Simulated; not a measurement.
Entries from a set of simulations; values are calculated unless marked as measured.

```json
{"subject": "HfTc3, from a guessed structure to a relaxed one", "lattice_ang": [[3.9842, -0.0, 0.0], [0.0, 3.9842, -0.0], [0.0, -0.0, 3.9842]], "atoms": [["Hf", 0.0, 0.0, 0.0], ["Tc", 0.5, 0.5, 1.0], ["Tc", 0.5, 1.0, 0.5], ["Tc", 1.0, 0.5, 0.5]], "method": "DFT, r2SCAN, plane-wave PAW, files of the set soft_1, scalar-relativistic, no spin, cell and ions relaxed at zero pressure; PAW set dft+soft_1 (and 1 further level or step)", "program": "unnamed code", "settings_of_one_run": "cutoff 500 eV, 7×7×7 k-mesh, Fermi-Dirac occupations, smearing width 0.05 eV, PAW set dft+soft 1", "cost": "2 runs, 17 s in all on 4 threads of Arm Neoverse V1, shared host (the runs of this entry)", "notes": "Bands cross the Fermi level, so it is a metal or semimetal at this level. The electron count is odd, which forces that without spin polarisation or a larger cell. Spin-orbit coupling is left out, which can matter for elements this heavy.", "results": {"space_group_relaxed": "Pm-3m", "conventional_cell": "a = 3.984, b = 3.984, c = 3.984 Å; α = 90.0°, β = 90.0°, γ = 90.0°", "volume_per_atom": "15.81 Å³ (guess 16.01)"}}
```

[Logs are printed without paths, hosts, clocks, repeated set-up lines and the standing remarks that a program may print on its own settings, such as how far it seeks lower states.]

[Hosts, paths, dates, database ids (printed as entryN), source tags and the programs' standing remarks are cut or masked in the printed files.]
